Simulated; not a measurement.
**Phonons of ZrPtAu in the AlB2 type**

The plan: relax ZrPtAu in the AlB2 type, check its phonons, and, if the lattice is stable, compute its Eliashberg function and ρ(T).

Program: an electronic-structure code. Level of theory: DFT PBE, scalar-relativistic, plane waves, PAW; PAW set soft_1. Results are calculated unless marked as measured.

Report form: the programs' logs are mostly left out.

The structure was built from a prototype and need not be the compound's stable phase.

### Step 1. The starting structure

Symmetry: P-6m2, No. 187, hexagonal system. Conventional cell: a = 3.932 Å, b = 3.932 Å, c = 4.129 Å, α = 90.00°, β = 90.00°, γ = 120.00°. Nearest to Zr lie 6 Pt at 3.07 Å and 6 Au at 3.07 Å. Au has 3 Pt at 2.27 Å and 6 Zr at 3.07 Å nearest. Nearest to Pt lie 3 Au at 2.27 Å and 6 Zr at 3.07 Å. Farther neighbours are not listed.

### Step 2. Rough relaxation

The start is far from rest, so a relaxation with loose thresholds does the first part.

The input, input.yaml:

```yaml
crystal:
  lattice:
    - [3.9321, 0.0, 0.0]
    - [-1.96605, 3.4053, 0.0]
    - [0.0, 0.0, 4.1287]
  atoms:
    - { symbol: Zr, position: [0.0, 0.0, 0.0] }
    - { symbol: Au, position: [0.33333333, 0.66666667, 0.5] }
    - { symbol: Pt, position: [0.66666667, 0.33333333, 0.5] }
kpoints:
  mp_grid: { grid: [6, 6, 6] }
hamiltonian:
  xc: pbe
  pseudopotentials: { kind: paw, paw: { folder: soft_1 } }
scf:
  occupations: { method: gaussian, width: 0.1 }
output:
  forces: true
  stress: true
  eigenvalues: true
relax:
  adjacent_minimum: "off"
  f_tol: 0.05
  max_steps: 80
  cell: { stress_tol: 0.5 }
```

Launch:

```bash
dft run input.yaml --threads 4 --pin off --max-ram 12288MiB --backend cpu --events-out ev --progress --plain --runs-dir out
```

Wall time 17 s (4 threads of Arm Neoverse V1, shared host); peak memory 0.41 GiB; 62 s of CPU time.

Step by step:

```
step  energy less that of the first step (eV)  largest force component (eV/Å)  pressure (GPa)  volume (Å³)
   1                                   0.0000                          0.0000           43.09        55.28
   2                                  -1.6711                          0.0000           15.19        60.36
   3                                  -2.5815                          0.0000            5.49        61.25
   4                                  -3.1416                          0.0000            1.41        60.65
   5                                  -3.5157                          0.0000            0.18        59.23
   6                                  -3.7927                          0.0000            0.54        57.38
   7                                  -3.9881                          0.0000            1.23        55.48
   8                                  -4.1243                          0.0000            2.10        53.76
   9                                  -4.1284                          0.0000            0.07        54.26
 10*                                  -4.1731                          0.0000            1.62        54.26
  11                                  -4.1777                          0.0000            0.04        54.69
 12*                                  -4.1778                          0.0000            0.04        54.69
```

Relaxation steps marked * repeat the geometry before them on a plane-wave basis chosen anew for their cell, so energy and pressure can jump there.

The run keeps the 12 symmetry operations that it works with, so distortions that break them were not tested.

```
     cell as run  before  after   change
           a (Å)   3.932  4.676  +18.9 %
           b (Å)   3.932  4.676  +18.9 %
           c (Å)   4.129  2.888  -30.0 %
volume (Å³/atom)   18.43  18.23   -1.1 %
```

The relaxed structure:

```xyz
3
Lattice="4.6760 0.0000 0.0000 -2.3380 4.0495 0.0000 0.0000 0.0000 2.8881" Properties=species:S:1:pos:R:3 pbc="T T T"
Zr    0.0000    0.0000    0.0000
Au    0.0000    2.6997    1.4441
Pt    2.3380    1.3498    1.4441
```

Numbers from this step:

| Property | Result |
| --- | --- |
| pressure | 0.04070 GPa |
| volume per atom | 18.23 Å³/atom |
| metallic on mesh | yes |
| gap on the k-mesh | 0 eV |

The largest force is now zero by symmetry and the largest stress component 0.27 GPa.

### Step 3. Relaxation

Lattice constant and positions set the bands and the force constants, so the cell is relaxed first.

input.yaml, the sections that differ from step 2:

```yaml
crystal:
  lattice:
    - [4.6759539215, 0.0, 0.0]
    - [-2.3379769608, 4.049494883, 0.0]
    - [0.0, 0.0, 2.8881327532]
  atoms:
    - { symbol: Zr, position: [0.0, 0.0, 0.0] }
    - { symbol: Au, position: [0.3333333333, 0.6666666667, 0.5] }
    - { symbol: Pt, position: [0.6666666667, 0.3333333333, 0.5] }
kpoints:
  mp_grid: { grid: [9, 9, 10] }
relax:
  adjacent_minimum: "off"
  f_tol: 0.005
  max_steps: 80
  cell: { stress_tol: 0.05 }
# hamiltonian, scf, output: as in step 2
```

It took 15 s on 4 threads; peak memory 0.49 GiB; 55 s of CPU time.

Little changed from the start: no atom moved by 0.005 Å and no cell edge by 0.1 %.

This step gave:

```
pressure        : 0.002329 GPa
volume per atom : 18.21 Å³/atom
```

The largest force is now zero by symmetry and the largest stress component 0.0083 GPa.

### Step 4. Relaxing tightly for phonons

No force is left; the cell is relaxed once more with another smearing and tight thresholds.

input.yaml, the sections that differ from step 3:

```yaml
crystal:
  lattice:
    - [4.675035645, 0.0, 0.0]
    - [-2.3375178225, 4.0486996321, 0.0]
    - [0.0, 0.0, 2.8863237216]
  atoms:
    - { symbol: Zr, position: [0.0, 0.0, 0.0] }
    - { symbol: Au, position: [0.3333333333, 0.6666666667, 0.5] }
    - { symbol: Pt, position: [0.6666666667, 0.3333333333, 0.5] }
kpoints:
  mp_grid: { grid: [6, 6, 10] }
scf:
  occupations: { method: methfessel_paxton, width: 0.2 }
relax:
  adjacent_minimum: "off"
  f_tol: 0.001
  max_steps: 60
  cell: { stress_tol: 0.01 }
# hamiltonian, output: as in step 3
```

It took 11 s on 4 threads; peak memory 0.45 GiB; 42 s of CPU time.

Little changed from the start: no atom moved by 0.005 Å and no cell edge by 0.1 %.

Numbers from this step:

| Quantity | Value |
| --- | --- |
| pressure | -2.60e-4 GPa |
| volume per atom | 18.22 Å³/atom |

The largest force is now zero by symmetry and the largest stress component 3.3e-4 GPa, small enough for phonons.

### Step 5. Phonons: q 2×2×2, k 4×4×6

Couplings are defined for a stable lattice alone, so phonons come first.

The input, input.yaml:

```yaml
crystal:
  lattice:
    - [4.6777138138, 0.0, 0.0]
    - [-2.3388569069, 4.0510189944, 0.0]
    - [0.0, 0.0, 2.8845513997]
  atoms:
    - { symbol: Zr, position: [0.0, 0.0, 0.0] }
    - { symbol: Au, position: [0.3333333333, 0.6666666667, 0.5] }
    - { symbol: Pt, position: [0.6666666667, 0.3333333333, 0.5] }
kpoints:
  mp_grid: { grid: [4, 4, 6] }
hamiltonian:
  xc: pbe
  pseudopotentials: { kind: paw, paw: { folder: soft_1 } }
scf:
  occupations: { method: methfessel_paxton, width: 0.2 }
output:
  eigenvalues: true
phonons:
  method: dfpt
  qmesh: [2, 2, 2]
  temperatures: { t_max: 1000, t_step: 50 }
  qpath:
    path:
      - [[0.0, 0.0, 0.0], [0.5, 0.0, 0.0], [0.33333333, 0.33333333, 0.0], [0.0, 0.0, 0.0], [0.0, 0.0, 0.5], [0.5, 0.0, 0.5], [0.33333333, 0.33333333, 0.5], [0.0, 0.0, 0.5]]
      - [[0.5, 0.0, 0.5], [0.5, 0.0, 0.0]]
      - [[0.33333333, 0.33333333, 0.5], [0.33333333, 0.33333333, 0.0]]
    npoints: 10
```

Elapsed: 39 s, on 4 threads; peak memory 0.53 GiB; 2.4 min of CPU time.

Numbers from this step:

| Item | Value |
| --- | --- |
| share of imaginary modes in the plain interpolation between solved wavevectors | 0.0871 |
| highest frequency, solved or plainly interpolated | 245 cm⁻¹ |

Solved on the 2×2×2 mesh alone; all other wavevectors are interpolated. The phonon branches at the labelled points (cm⁻¹):

```
    point  branch 1  branch 2  branch 3  branch 4  branch 5  branch 6  branch 7  branch 8  branch 9
        Γ         0         0         0        39        95       125       125       162       162
  halfway        23        26        42        71        97       115       119       160       169
        M        33        39        45        95        99       106       128       150       174
  halfway        34        34        47        96        99       109       128       148       174
        K        30        35        49        98        98       112       131       146       174
  halfway        26        28        43        80        98       112       119       158       170
        Γ         0         0         0        39        95       125       125       162       162
  halfway       -30       -30        82        88        88        97       157       157       184
        A       -80       -80        68        68       109       131       151       151       245
  halfway      -111       -42        57        84       110       132       150       159       238
        L      -134        45        54       100       112       131       147       166       232
  halfway      -122       -28        43       108       115       131       140       169       231
        H       -91       -88        40       117       121       128       130       171       230
  halfway      -112       -45        54        89       111       132       148       162       237
        A       -80       -80        68        68       109       131       151       151       245
jump to L      -134        45        54       100       112       131       147       166       232
  halfway       -49        40        84        86        98       105       148       169       178
        M        33        39        45        95        99       106       128       150       174
jump to H       -91       -88        40       117       121       128       130       171       230
  halfway        35        35        38        91       105       126       130       172       178
        K        30        35        49        98        98       112       131       146       174
```

Lowest modes at the softest wavevector of the mesh. Modes at q = (0.000, 0.500, 0.500), with each element's share of the kinetic energy (negative means imaginary):

```
mode  frequency (cm⁻¹)  Zr %  Au %  Pt %
   1            -133.9    96     2     1
   2              45.3     0    52    48
   3              53.7   100     0     0
   4             100.3     1    60    39
   5             111.9     0    19    81
   6             131.4     4    79    17
```

Displacements in mode 1 (-133.9 cm⁻¹), the largest set to 1, in the home cell:
```
Zr1 0.00 1.00 0.00
Au2 0.00 0.00 0.11
Pt3 0.00 0.00 0.08
```

Displacements in mode 4 (100.3 cm⁻¹), the largest set to 1, in the home cell:
```
Zr1  0.00  0.00 -0.15
Au2  0.00 -1.00  0.00
Pt3  0.00  0.81  0.00
```

Among the solved wavevectors the lowest mode, translations apart, is -134 cm⁻¹, imaginary.

### Step 6. Phonons: q 3×3×2, k 6×6×8

An imaginary mode on so few k-points may come from the sampling, so the phonons are repeated with another q and k mesh.

input.yaml, as its differences from that of step 5:

```diff
@@ -10,3 +10,3 @@
 kpoints:
-  mp_grid: { grid: [4, 4, 6] }
+  mp_grid: { grid: [6, 6, 8] }
 hamiltonian:
@@ -20,3 +20,3 @@
   method: dfpt
-  qmesh: [2, 2, 2]
+  qmesh: [3, 3, 2]
   temperatures: { t_max: 1000, t_step: 50 }
```

Wall time 2.5 min (4 threads); peak memory 0.77 GiB.

This step gave:

```yaml
share_of_imaginary_modes_in_the_plain_interpolation_between_solved_wavevectors: 0.0481
highest_frequency_solved_or_plainly_interpolated: 236.8 cm⁻¹
```

Solved on the 3×3×2 mesh alone; all other wavevectors are interpolated. The phonon branches at the labelled points (cm⁻¹):

```
    point  branch 1  branch 2  branch 3  branch 4  branch 5  branch 6  branch 7  branch 8  branch 9
        Γ        -8         0         0         0        89       120       120       160       160
  halfway        14        24        29        74        92       111       117       158       169
        M        25        38        41        79        96       110       125       149       175
  halfway        19        26        42        86        98       104       126       150       174
        K       -21        27        44        89       100       100       128       149       173
  halfway        17        23        33        82        93       111       113       158       170
        Γ        -8         0         0         0        89       120       120       160       160
  halfway        27        27        72        95        98        98       156       156       163
        A        42        42        65        65       102       130       151       151       215
  halfway       -38        58        77        81       106       136       148       158       222
        L       -78        48        88        92       110       138       146       163       232
  halfway       -74        26        58       104       117       137       137       167       234
        H       -63       -35       -21       120       120       124       136       170       237
  halfway       -42        50        69        88       111       136       145       160       225
        A        42        42        65        65       102       130       151       151       215
jump to L       -78        48        88        92       110       138       146       163       232
  halfway       -19        42        82        92       101       120       146       169       178
        M        25        38        41        79        96       110       125       149       175
jump to H       -63       -35       -21       120       120       124       136       170       237
  halfway       -22        32        47        96       111       126       133       170       183
        K       -21        27        44        89       100       100       128       149       173
```

Lowest modes at the softest wavevector of the mesh. The modes at q = (0.333, 0.333, 0.500) (shares of kinetic energy by element, %) (negative means imaginary):

```
mode  frequency (cm⁻¹)  Zr %  Au %  Pt %
   1             -62.6    86     0    14
   2             -35.4    82    18     0
   3             -20.8     0    51    49
   4             119.8     0   100     0
   5             120.2    14     0    86
   6             124.0     0     0   100
```

Displacements in mode 1 (-62.6 cm⁻¹), the largest set to 1, in the home cell (x, y, z of the real part, then of the imaginary part):
```
Zr1  0.87  0.50  0.00  0.50 -0.87  0.00
Au2  0.00  0.00  0.00  0.00  0.00  0.00
Pt3  0.00  0.00  0.39  0.00  0.00  0.00
```

Displacements in mode 5 (120.2 cm⁻¹), the largest set to 1, in the home cell (x, y, z of the real part, then of the imaginary part):
```
Zr1  0.36  0.21  0.00  0.21 -0.36  0.00
Au2  0.00  0.00  0.00  0.00  0.00  0.00
Pt3  0.00  0.00 -1.00  0.00  0.00  0.00
```

The modes has structure finer than the step of the table below, so its rows give means over 10 cm⁻¹, whole bins alone (the curve runs from -87.4 to 253 cm⁻¹). Peaks (cm⁻¹: height): Au 43.3: 0.0267, 88.2: 0.0283, 107.5: 0.0155, 135.4: 0.0218, 150.4: 0.0324, 169.6: 0.0330; Pt -16.7: 0.00433, 36.8: 0.0291, 88.2: 0.0217, 105.4: 0.0293, 148.2: 0.0276, 167.5: 0.0303; Zr -61.7: 0.00654, 36.8: 0.0110, 107.5: 0.0508, 216.8: 0.0132.

Phonopy on the run's constants, 15x15x19 mesh, Gaussian sigma 2.4 cm⁻¹. The modes by wavenumber; means over each step; values in 1/cm⁻¹/cell:

```
wavenumber (cm⁻¹)       Au       Pt       Zr
              -80   8.7e-5   1.1e-4   9.5e-4
              -70   4.2e-4   6.2e-4  0.00488
              -60   5.4e-4   8.3e-4  0.00590
              -50   5.2e-4   7.8e-4  0.00478
              -40   5.1e-4   7.3e-4  0.00394
              -30   5.0e-4   6.7e-4  0.00293
              -20  0.00254  0.00281  0.00276
              -10  0.00180  0.00198  0.00122
                0   3.5e-4   5.7e-4   3.0e-4
               10  0.00375  0.00472  0.00166
               20  0.00963   0.0156  0.00512
               30   0.0166   0.0245  0.00781
               40   0.0235   0.0240   0.0104
               50   0.0199   0.0135  0.00887
               60   0.0107  0.00582  0.00548
               70  0.00982  0.00869  0.00933
               80   0.0171   0.0159   0.0120
               90   0.0233   0.0196   0.0168
              100   0.0127   0.0202   0.0307
              110   0.0139   0.0261   0.0457
              120   0.0113   0.0156   0.0267
              130   0.0161  0.00866  0.00982
              140   0.0174   0.0128  0.00861
              150   0.0290   0.0246  0.00842
              160   0.0262   0.0229  0.00887
              170   0.0284   0.0254  0.00637
              180  0.00314  0.00253  0.00649
              190   9.7e-5   2.4e-5  0.00506
              200   8.0e-5   6.4e-6  0.00772
              210   5.2e-5   2.1e-6  0.00813
              220   6.5e-5        0   0.0118
              230   5.9e-5        0  0.00952
              240   7.4e-6        0  0.00104
```

No LO-TO term; unit eigenvectors of the mass-weighted matrix. The modes at Γ (shares of kinetic energy by element, %) (negative means imaginary):

```
mode  frequency (cm⁻¹)  symmetry  Zr %  Au %  Pt %
   1              -7.6      A2''     4    38    58
   2               0.0   unnamed    19    41    40
   3               0.0   unnamed    19    41    40
   4               0.0   unnamed    19    41    40
   5              88.9      A2''    77    21     2
   6             120.5        E'    79     3    18
   7             120.5        E'    79     3    18
   8             160.5        E'     3    56    41
   9             160.5        E'     3    56    41
```

Displacements in mode 5 (88.9 cm⁻¹), the largest set to 1:
```
Zr1  0.00  0.00  1.00
Au2  0.00  0.00 -0.36
Pt3  0.00  0.00 -0.11
```

Displacements in mode 9 (160.5 cm⁻¹), the largest set to 1:
```
Zr1  0.00 -0.31  0.00
Au2  0.00  1.00  0.00
Pt3  0.00 -0.86  0.00
```

Among the solved wavevectors the lowest mode, translations apart, is -62.6 cm⁻¹, imaginary.

### Step 7. Coupling and resistivity: q 3×3×2, k 6×6×8, scattering 8×8×12

Phonons, couplings and the Boltzmann equation in one run.

input.yaml, as its differences from that of step 6:

```diff
@@ -28 +28,4 @@
     npoints: 10
+  electrical_resistivity:
+    mesh: [8, 8, 12]
+    temperatures: [20.0, 50.0, 77.0, 100.0, 150.0, 200.0, 300.0, 400.0, 600.0, 800.0]
```

Run time: 3.3 min. Hardware: 4 threads; peak memory 0.78 GiB.

The run ended with an error.

The program's message: “electrical resistivity: the mode of lowest frequency at the wavevector [0.0000, -0.5000, -0.5000] is imaginary, -78.54 cm⁻¹ (written negative): the force constants describe an unstable lattice; relax …”

The run stops because a mode is imaginary on the scattering mesh, where no scattering rate is defined; denser k meshes, other smearings and, between solved wavevectors, finer q meshes show whether the instability is real.

### Step 8. Summary of results

* phonon run of the rows without a label of their own: PBE, q 3×3×2, k 6×6×8
* softest mode on the q mesh: -62.6 cm⁻¹ at q = (0.333, 0.333, 0.5)
* highest frequency, solved or plainly interpolated: 237 cm⁻¹

What this shows: The lattice is dynamically unstable at this level: a mode at q = (0.333, 0.333, 0.5) is imaginary, 62.6i cm⁻¹, so no harmonic coupling constant or resistivity is defined for this structure. These meshes are coarse, and single modes of a metal can move by tens of cm⁻¹ with the k mesh. The coarser mesh found an imaginary mode at another wavevector, which this mesh lacks. Spin–orbit coupling, left out here, matters for Au and Pt. The phonon runs are not spin-polarised. The structure was built by hand as an ordered model, and its stability against other phases was not tested.

[Logs are printed without paths, hosts, clocks, repeated set-up lines and the standing remarks that a program may print on its own settings, such as how far it seeks lower states.]

[Hosts, paths, dates, database ids (printed as entryN), source tags and the programs' standing remarks are cut or masked in the printed files.]
